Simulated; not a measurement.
## Elastic response of random wurtzite alloy of AlN and GaN (72 atoms)

How stiff is random wurtzite alloy of AlN and GaN (72 atoms), and how do its levels respond to strain?

Program: an electronic-structure code. Level of theory: Kohn-Sham DFT, PBE, PAW (set soft_2), plane waves. Results are calculated unless marked as measured.

### 1. Starting point

The cell holds 72 atoms: 22 Ga, 36 N and 14 Al. Its edges and angles: a = 9.477 Å, b = 9.477 Å, c = 10.212 Å, α = 90.0°, β = 90.0°, γ = 120.0°. It derives from AlN (wurtzite) and GaN, repeated 3×3×2. Wurtzite AlN, 3 x 3 x 2 conventional cells, 22 of 36 Al sites given to Ga at random (x = 0.611), lattice by Vegard's rule (a = 3.159 Å, c = 5.106 Å); not relaxed, displaced by a Gaussian of 0.02 Å.

As a file:

```xyz
72
Lattice="9.4773 0.0000 0.0000 -4.7386 8.2076 0.0000 0.0000 0.0000 10.2122" Properties=species:S:1:pos:R:3 pbc="T T T"
Ga    0.0066    0.0172    0.0108
N    -0.0149    1.8474    0.6221
Al   -0.0002    1.8234    2.5340
N     9.4392    0.0129    3.1597
Ga    0.0061    0.0131    5.0972
N    -0.0258    1.8421    5.7284
Al   -0.0129    1.8382    7.6311
N     0.0059    0.0387    8.2678
Ga    7.8772    2.7608    0.0045
N    -1.6239    4.5330    0.6202
Ga   -1.5978    4.5523    2.5378
N     7.8807    2.7459    3.1789
Ga   -1.5839    2.7721    5.0701
N    -1.5838    4.5534    5.7358
Al   -1.6041    4.5317    7.6584
N     7.8855    2.7493    8.2701
Ga    6.2909    5.4579   10.1852
N    -3.1556    7.2850    0.6009
Al   -3.1782    7.2992    2.5918
N     6.2977    5.4547    3.1646
Ga    6.2744    5.4492    5.1323
N    -3.1547    7.2939    5.7466
Ga   -3.1328    7.3056    7.6498
N    -3.1600    5.5017    8.2483
Al    3.1908    0.0086    0.0056
N     3.1821    1.8281    0.6122
Al    3.1575    1.8634    2.5346
N    -1.5992    8.1979    3.1898
Ga   -1.5673    8.1917    5.1270
N     3.1765    1.8004    5.7050
Al    3.1682    1.8222    7.6493
N     3.1442    0.0002    8.2982
Al    1.6152    2.7298   10.2061
N     1.5788    4.5819    0.6322
Al    1.5902    4.5333    2.5438
N     1.5733    2.7645    3.2012
Ga    1.5984    2.7545    5.1281
N     1.5988    4.6141    5.7208
Ga    1.6195    4.5926    7.6782
N     1.5902    2.7553    8.2466
Ga   -0.0345    5.4696   10.2006
N    -0.0010    7.2951    0.6682
Ga   -0.0135    7.2732    2.5538
N    -0.0141    5.4705    3.1661
Al   -0.0045    5.4627    5.1088
N    -0.0305    7.2902    5.7400
Ga    0.0065    7.3181    7.6470
N     0.0199    5.4965    8.2695
Ga    6.3374    0.0281    0.0183
N     6.3318    1.8480    0.5860
Ga    6.3322    1.8256    2.5362
N     1.6039    8.1924    3.1902
Ga    6.3116    0.0311    5.1329
N     6.2775    1.8534    5.7507
Ga    6.3702    1.8103    7.6948
N     6.3192    0.0287    8.2794
Al    4.7312    2.7334   10.1944
N     4.7288    4.5610    0.6419
Al    4.7209    4.5428    2.5443
N     4.7518    2.7298    3.1583
Ga    4.7265    2.7302    5.0738
N     4.7425    4.5813    5.7328
Al    4.7207    4.5542    7.6476
N     4.7290    2.7213    8.2923
Ga    3.1492    5.4703    0.0161
N     3.1621    7.3550    0.6159
Ga    3.1569    7.2757    2.5471
N     3.1779    5.4634    3.1692
Al    3.1872    5.4246    5.1352
N     3.1845    7.2891    5.6863
Ga    3.1498    7.3019    7.6464
N     3.1405    5.4637    8.2779
```

Limits known from the start: Sampling is at Γ alone.

### 2. Single point at the start

The forces at the start show how far the geometry lies from a minimum of this functional.

File input.yaml:

```yaml
crystal:
  lattice:
    - [9.4773, 0.0, 0.0]
    - [-4.73865, 8.20758, 0.0]
    - [0.0, 0.0, 10.2122]
  atoms:
    - { symbol: Ga, position: [0.00175, 0.0021, 0.00106] }
    - { symbol: "N", position: [0.11097, 0.22509, 0.06092] }
    - { symbol: Al, position: [0.11106, 0.22216, 0.24813] }
    - { symbol: "N", position: [0.99677, 0.00157, 0.3094] }
    - { symbol: Ga, position: [0.00144, 0.0016, 0.49913] }
    - { symbol: "N", position: [0.1095, 0.22444, 0.56094] }
    - { symbol: Al, position: [0.11062, 0.22396, 0.74725] }
    - { symbol: "N", position: [0.00298, 0.00471, 0.8096] }
    - { symbol: Ga, position: [0.99935, 0.33637, 0.00044] }
    - { symbol: "N", position: [0.1048, 0.55229, 0.06073] }
    - { symbol: Ga, position: [0.10873, 0.55464, 0.24851] }
    - { symbol: "N", position: [0.99881, 0.33456, 0.31128] }
    - { symbol: Ga, position: [0.00175, 0.33775, 0.49647] }
    - { symbol: "N", position: [0.11028, 0.55478, 0.56166] }
    - { symbol: Al, position: [0.10681, 0.55213, 0.74993] }
    - { symbol: "N", position: [0.99953, 0.33497, 0.80983] }
    - { symbol: Ga, position: [0.99628, 0.66498, 0.99736] }
    - { symbol: "N", position: [0.11083, 0.88759, 0.05884] }
    - { symbol: Al, position: [0.10931, 0.88932, 0.25379] }
    - { symbol: "N", position: [0.9968, 0.66459, 0.30988] }
    - { symbol: Ga, position: [0.99401, 0.66392, 0.50257] }
    - { symbol: "N", position: [0.11147, 0.88868, 0.56272] }
    - { symbol: Ga, position: [0.1145, 0.89011, 0.74908] }
    - { symbol: "N", position: [0.00173, 0.67032, 0.80769] }
    - { symbol: Al, position: [0.3372, 0.00105, 0.00055] }
    - { symbol: "N", position: [0.44713, 0.22273, 0.05995] }
    - { symbol: Al, position: [0.44668, 0.22704, 0.24819] }
    - { symbol: "N", position: [0.33067, 0.99882, 0.31235] }
    - { symbol: Ga, position: [0.33366, 0.99806, 0.50205] }
    - { symbol: "N", position: [0.44485, 0.21936, 0.55865] }
    - { symbol: Al, position: [0.4453, 0.22201, 0.74904] }
    - { symbol: "N", position: [0.33177, 2.0e-05, 0.81258] }
    - { symbol: Al, position: [0.33672, 0.33259, 0.9994] }
    - { symbol: "N", position: [0.44571, 0.55825, 0.06191] }
    - { symbol: Al, position: [0.44396, 0.55233, 0.24909] }
    - { symbol: "N", position: [0.33442, 0.33682, 0.31347] }
    - { symbol: Ga, position: [0.33646, 0.3356, 0.50215] }
    - { symbol: "N", position: [0.44978, 0.56217, 0.56019] }
    - { symbol: Ga, position: [0.45066, 0.55956, 0.75187] }
    - { symbol: "N", position: [0.33564, 0.3357, 0.80752] }
    - { symbol: Ga, position: [0.32956, 0.66641, 0.99886] }
    - { symbol: "N", position: [0.4443, 0.88882, 0.06543] }
    - { symbol: Ga, position: [0.44166, 0.88616, 0.25007] }
    - { symbol: "N", position: [0.33177, 0.66652, 0.31003] }
    - { symbol: Al, position: [0.33231, 0.66557, 0.50026] }
    - { symbol: "N", position: [0.4409, 0.88823, 0.56207] }
    - { symbol: Ga, position: [0.4465, 0.89163, 0.74881] }
    - { symbol: "N", position: [0.33695, 0.66969, 0.80977] }
    - { symbol: Ga, position: [0.6704, 0.00342, 0.00179] }
    - { symbol: "N", position: [0.78068, 0.22516, 0.05738] }
    - { symbol: Ga, position: [0.77936, 0.22243, 0.24835] }
    - { symbol: "N", position: [0.66831, 0.99815, 0.31239] }
    - { symbol: Ga, position: [0.66786, 0.00379, 0.50262] }
    - { symbol: "N", position: [0.77528, 0.22582, 0.56312] }
    - { symbol: Ga, position: [0.78243, 0.22056, 0.75349] }
    - { symbol: "N", position: [0.66852, 0.0035, 0.81074] }
    - { symbol: Al, position: [0.66573, 0.33303, 0.99826] }
    - { symbol: "N", position: [0.77682, 0.55571, 0.06286] }
    - { symbol: Al, position: [0.77487, 0.55349, 0.24914] }
    - { symbol: "N", position: [0.66769, 0.3326, 0.30927] }
    - { symbol: Ga, position: [0.66504, 0.33264, 0.49684] }
    - { symbol: "N", position: [0.7795, 0.55818, 0.56137] }
    - { symbol: Al, position: [0.77555, 0.55488, 0.74887] }
    - { symbol: "N", position: [0.66476, 0.33156, 0.812] }
    - { symbol: Ga, position: [0.66553, 0.66649, 0.00158] }
    - { symbol: "N", position: [0.78171, 0.89612, 0.06031] }
    - { symbol: Ga, position: [0.77633, 0.88646, 0.24942] }
    - { symbol: "N", position: [0.66814, 0.66565, 0.31033] }
    - { symbol: Al, position: [0.66676, 0.66092, 0.50285] }
    - { symbol: "N", position: [0.78006, 0.88809, 0.55681] }
    - { symbol: Ga, position: [0.77718, 0.88965, 0.74875] }
    - { symbol: "N", position: [0.66422, 0.66569, 0.81059] }
kpoints:
  mp_grid: { grid: [1, 1, 1] }
hamiltonian:
  xc: pbe
scf:
  occupations: { method: fixed }
output:
  forces: true
```

On the command line:

```console
> dft run input.yaml --threads 4 --pin off --max-ram 8192MiB --backend cpu --events-out ev --progress --plain --runs-dir out
```

Numbers of over 12 decimals in the logs are rounded to 6 here.

The program printed:

```text
Engine: dft, aarch64-unknown-linux-gnu
Pseudopotentials: kind: paw
Pseudopotential: Ga, paw, valence charge 13, recommended cutoff 420 eV (normal), Ga.paw
Pseudopotential: N, paw, valence charge 5, recommended cutoff 420 eV (normal), N.paw
Pseudopotential: Al, paw, valence charge 3, recommended cutoff 420 eV (normal), Al.paw
[... 5 lines on functional and potentials left out ...]
Crystal: 72 atoms, lattice volume = 794.363 Å³
Basis set: ecut = 420 eV, 15467 PW (Γ), exchange–correlation on 128×128×144 points (8 copies of the dense FFT grid, shifted against one another)
Bands: 326, of which v1, the nominal top of the filled ones, is band 254 counted from 1 (253 counted from 0)
Symmetry: 1 space group operations
Space group: P1 (ITA 1), of the structure as read, at distance tolerance 9.3e-5 Å
k-points: 1
[... 7 lines on functional and potentials left out ...]
Initial density: superposition of atomic densities (neutral atoms: chi_scale 0, normalization atom), corrected by the library's trained network
Initial wavefunctions: pseudopotential atomic-orbital guess
Functional: x = pbe(κ = 0.804, μ = 0.219515), c = pbe(β = 0.066725)
SCF iter   1: F=—  HF=-104626.784439 eV  |F-HF|=—  |Δ(HF+E_count)|=         —  Δρ=5.01e-3  dr2=2.01e-1  ethr=1.77e-3  ⟨swp⟩=4.0  Hψ=1083  notcnv=0  defer=69
preconditioner: auto → Resta (q_TF=auto, 2.532 Å⁻¹)  ε∞=4.5  [insulator: Δε(μ)=2.696 eV  Ē_g=15.896 eV  n_scr=212 (ndim 8)  ℏωp=29.7 eV  f_vac=0.000  ε∞_Penn≈4.5]
SCF iter   2: F=—  HF=-104626.741567 eV  |F-HF|=—  |Δ(HF+E_count)|=   4.29e-2  Δρ=2.06e-3  dr2=2.27e-2  ethr=3.96e-5  ⟨swp⟩=2.0  Hψ=441  notcnv=0  defer=70
SCF iter   3: F=—  HF=-104626.742642 eV  |F-HF|=—  |Δ(HF+E_count)|=   1.08e-3  Δρ=9.31e-4  dr2=5.77e-3  ethr=4.47e-6  ⟨swp⟩=3.0  Hψ=481  notcnv=0  defer=70
SCF iter   4: F=—  HF=-104626.744025 eV  |F-HF|=—  |Δ(HF+E_count)|=   1.38e-3  Δρ=2.65e-4  dr2=4.95e-4  ethr=1.14e-6  ⟨swp⟩=2.0  Hψ=480  notcnv=0  defer=70
SCF iter   5: F=—  HF=-104626.743873 eV  |F-HF|=—  |Δ(HF+E_count)|=   1.52e-4  Δρ=1.14e-4  dr2=7.49e-5  ethr=9.75e-8  ⟨swp⟩=2.0  Hψ=514  notcnv=0  defer=69
SCF iter   6: F=—  HF=-104626.742834 eV  |F-HF|=—  |Δ(HF+E_count)|=   1.04e-3  Δρ=3.19e-5  dr2=8.19e-6  ethr=1.48e-8  ⟨swp⟩=2.0  Hψ=580  notcnv=0  defer=68
SCF iter   7: F=—  HF=-104626.742836 eV  |F-HF|=—  |Δ(HF+E_count)|=   1.19e-6  Δρ=1.26e-5  dr2=1.17e-6  ethr=1.61e-9  ⟨swp⟩=2.0  Hψ=514  notcnv=0  defer=68
SCF iter   8: F=-104626.742836 eV  HF=-104626.742836 eV  |F-HF|=2.00e-8  |Δ(HF+E_count)|=   3.50e-7  Δρ=3.13e-6  dr2=8.00e-8  ethr=1.97e-11  ⟨swp⟩=3.0  Hψ=1060  notcnv=0
SCF 1 converged in 8 iterations: F = -104626.742836 eV  dr2 = 8.00e-8
  greatest PAW one-centre occupation: 0.995 electrons in one spin orbital (limit 2), on the Ga atom at site 38 (counted from 0), in its partial waves of l = 2
SCF converged after 8 iterations
Free energy (F): -104626.742836 eV
Harris-Foulkes:  -104626.742836 eV  (|F-HF|=2.00e-8)
Internal energy: -104626.742836 eV  (E = F + TS)
E sigma→0 (E₀):  -104626.742836 eV
Fermi energy:    8.896421 eV
--- Per-component energies (eV) ---
  E_band       = 5.140113
  E_kinetic    = 7690.817744
  E_local      = -54733.659591  (includes V_loc(G=0)·N_el)
  E_nonlocal   = 11212.974750
  E_hartree    = 25128.494105
  E_xc         = -4260.946085
  E_vxc        = -4465.625595  (∫ρ·V_xc dr)
  E_paw        = -54985.740244  (= ΣΔE_a)
  E_vpaw       = -9956.361874  (= ΣTr[D̂ρ^β])
  E_aug_tail   = 0.001765  (compensation charges beyond the density's cutoff)
  E_ewald      = -34678.685279
  E_smearing   = -0.000000  (= −TS)
  E_closure    = 0.000000  (closes the sum)
  Σ components = -104626.742836   (vs F -104626.742836, Δ=0.00e0)
--- Forces (eV/Å), atoms counted from 1 ---
  atom   1  Ga     0.28933474     0.00408376    -0.44894866
  atom   2  N      1.27693893     0.60655406     0.52293943
  atom   3  Al    -0.17405521     0.17458395     0.46664481
  atom   4  N      1.43819095     0.53139134    -0.55003758
  atom   5  Ga     0.02295523     0.02162068     0.02639313
  atom   6  N      0.42411485     0.08823877     0.63711579
  atom   7  Al     0.26740709     0.08565323     0.47415160
  atom   8  N     -0.19482324     0.46843832    -0.25853057
  atom   9  Ga     0.57950276    -0.47984238    -0.43543041
  atom  10  N      0.39459329     0.76244447    -0.19236319
  atom  11  Ga     0.00664108     0.36966832     0.32745744
  atom  12  N      1.11842224    -0.64324070    -0.85246456
  atom  13  Ga    -0.36293051    -0.56599763     0.60547696
  atom  14  N      0.70673118     0.75603298     0.57794496
[...]
atom  71  Ga     0.49685783     0.12368246    -0.11029393
  atom  72  N      1.75811929     0.21371130     0.01945625
  max |Σ_I F_I| component: 3.26e-4 eV/Å
```

Run time: 7.2 s. Hardware: 4 threads of Arm Neoverse V1, shared host; peak memory 1 GiB.

In the SCF lines HF is the Harris–Foulkes energy and dr2 the Hartree energy of the density residual, in eV; the loop may stop once dr2 is under the threshold and the program's other checks hold. Hψ counts applications of the Hamiltonian.

The r.m.s. force at the start is 0.61 eV/Å.

### 3. Cell and atoms relaxed

Cell and atoms are freed together, to release stress as well as forces.

File input.yaml:

```yaml
crystal:
  lattice:
    - [9.4773, 0.0, 0.0]
    - [-4.73865, 8.20758, 0.0]
    - [0.0, 0.0, 10.2122]
  atoms:
    [... the 72 atom lines of step 2 ...]
kpoints:
  mp_grid: { grid: [1, 1, 1] }
hamiltonian:
  xc: pbe
scf:
  occupations: { method: fixed }
output:
  forces: true
relax:
  f_tol: 0.05
  max_steps: 150
  cell: {}
```

The program printed:

```text
[...]
Crystal: 72 atoms, lattice volume = 794.363 Å³
Basis set: ecut = 420 eV, 15467 PW (Γ), exchange–correlation on 128×128×144 points (8 copies of the dense FFT grid, shifted against one another)
Bands: 326, of which v1, the nominal top of the filled ones, is band 254 counted from 1 (253 counted from 0)
Symmetry: 1 space group operations
[...]
k-points: 1
[...]
SCF iter   1: F=—  HF=-104626.784438 eV  |F-HF|=—  |Δ(HF+E_count)|=         —  Δρ=5.01e-3  dr2=2.01e-1  ethr=1.77e-3  ⟨swp⟩=4.0  Hψ=1083  notcnv=0  defer=69
[...]
SCF iter   7: F=—  HF=-104626.742836 eV  |F-HF|=—  |Δ(HF+E_count)|=   1.19e-6  Δρ=1.26e-5  dr2=1.17e-6  ethr=1.61e-9  ⟨swp⟩=2.0  Hψ=514  notcnv=0  defer=68
SCF iter   8: F=-104626.742836 eV  HF=-104626.742836 eV  |F-HF|=1.98e-8  |Δ(HF+E_count)|=   3.50e-7  Δρ=3.13e-6  dr2=8.00e-8  ethr=1.97e-11  ⟨swp⟩=3.0  Hψ=1060  notcnv=0
SCF 1 converged in 8 iterations: F = -104626.742836 eV  dr2 = 8.00e-8
[...]
relax step   1: F+E_penalty+E_count = -104626.74283593 eV  Δ(F+E_penalty+E_count) = +0.000e0 eV  max|allowed force component| = 1.758e0 eV/Å  Δτ_max = 0.0000 Å  P = +5.704 GPa  Ω = 794.363 Å³  (8 SCF iters, dr2 threshold 1.00e-7 eV, accepted)
[...]
relax step   2: F+E_penalty+E_count = -104628.33536114 eV  Δ(F+E_penalty+E_count) = -1.593e0 eV  max|allowed force component| = 9.048e-1 eV/Å  Δτ_max = 0.0600 Å  P = +1.975 GPa  Ω = 807.188 Å³  energy of the carried Pulay correction = -4.242e-2 eV  (7 SCF iters, dr2 threshold 7.20e-6 eV, accepted)
[...]
relax step   3: F+E_penalty+E_count = -104628.76569636 eV  Δ(F+E_penalty+E_count) = -4.303e-1 eV  max|allowed force component| = 4.063e-2 eV/Å  Δτ_max = 0.0468 Å  P = -0.123 GPa  Ω = 815.354 Å³  energy of the carried Pulay correction = -6.907e-2 eV  (6 SCF iters, dr2 threshold 7.20e-6 eV, accepted)
[...]
relax step   4: F+E_penalty+E_count = -104628.76880580 eV  Δ(F+E_penalty+E_count) = -3.109e-3 eV  max|allowed force component| = 6.560e-3 eV/Å  Δτ_max = 0.0031 Å  P = +0.000 GPa  Ω = 814.805 Å³  energy of the carried Pulay correction = -6.729e-2 eV  (6 SCF iters, dr2 threshold 6.40e-8 eV, accepted)
relax step   5: F+E_penalty+E_count = -104628.86044636 eV  Δ(F+E_penalty+E_count) = -9.164e-2 eV  max|allowed force component| = 6.575e-3 eV/Å  Δτ_max = 0.0000 Å  P = +0.132 GPa  Ω = 814.805 Å³  stress off target by 1.53e-1 GPa  SCF on the basis re-selected at this cell (its energy is not comparable with the rows above)  (7 SCF iters)
[...]
relax step   6: F+E_penalty+E_count = -104628.85893709 eV  Δ(F+E_penalty+E_count) = +1.509e-3 eV  max|allowed force component| = 1.354e-3 eV/Å  Δτ_max = 0.0003 Å  P = -0.001 GPa  Ω = 815.389 Å³  energy of the carried Pulay correction = -1.786e-3 eV  (5 SCF iters, dr2 threshold 5.88e-8 eV, accepted)
[...]
relax step   7: F+E_penalty+E_count = -104628.85893692 eV  Δ(F+E_penalty+E_count) = +1.657e-7 eV  max|allowed force component| = 1.363e-3 eV/Å  Δτ_max = 0.0000 Å  P = +0.000 GPa  Ω = 815.389 Å³  stress off target by 2.51e-3 GPa  SCF on the basis re-selected at this cell (its energy is not comparable with the rows above)  (5 SCF iters)
basis re-selected at this cell: Δ(F+E_penalty+E_count) = +1.657e-7 eV, ΔP = +0.001 GPa vs the last step (what re-selecting the basis moved, of the pressure what is left beyond the Pulay correction that the steps carried, after the strain that the cell walked since its last selection, [...]
SCF converged after 5 iterations
Free energy (F): -104628.858937 eV
[...]
Internal energy: -104628.858937 eV  (E = F + TS)
E sigma→0 (E₀):  -104628.858937 eV
Fermi energy:    8.485110 eV
[...]
Σ components = -104628.858937   (vs F -104628.858937, Δ=0.00e0)
--- Forces (eV/Å), atoms counted from 1 ---
  atom   1  Ga     0.00001755    -0.00080534     0.00015392
  atom   2  N      0.00063569    -0.00050597     0.00037223
  atom   3  Al    -0.00127421    -0.00001568    -0.00076355
  atom   4  N     -0.00005318     0.00020441     0.00042709
[...]
atom  72  N      0.00046354     0.00019774     0.00065506
  max |Σ_I F_I| component: 1.47e-4 eV/Å
--- Stress (GPa, compression-positive) ---
        0.001355       0.000836      -0.000318
        0.000837       0.001852      -0.000224
       -0.000316      -0.000240      -0.002379
  P = ⅓ Tr σ = 0.0003 GPa (0.003 kbar)
--- Relaxed structure (5 steps of the walk, 5 accepted, 2 SCFs on fresh bases) ---
  F+E_penalty+E_count = -104628.85893692 eV   max|allowed force component| = 1.363e-3 eV/Å   (the final SCF, on the basis selected at the relaxed cell)
  cell:  # Å, volume = 815.3894 Å³
    - [9.571971, -0.000280891, -0.000669241]
    - [-4.786229, 8.289701, 5.835988255206871e-5]
    - [-0.000721136, -0.000343735, 10.276192]
  atoms:
    - { symbol: Ga, position: [0.0026009, 0.00198748, 0.000803962] }
    - { symbol: N, position: [0.117031, 0.226089, 0.063700] }
    - { symbol: Al, position: [0.113483, 0.223168, 0.249413] }
    - { symbol: N, position: [1.006508, 0.00401829, 0.306103] }
[...]
- { symbol: N, position: [0.668881, 0.664035, 0.809305] }
```

Elapsed: 42 s, on 4 threads; peak memory 1 GiB; 2.6 min of CPU time.

The relaxation converged after 5 steps, with a largest force component of 0.0014 eV/Å.

[end of part 1 of 3]

[Logs are printed without paths, hosts, clocks, repeated set-up lines and the standing remarks that a program may print on its own settings, such as how far it seeks lower states.]

[Hosts, paths, dates, database ids (printed as entryN), source tags and the programs' standing remarks are cut or masked in the printed files.]
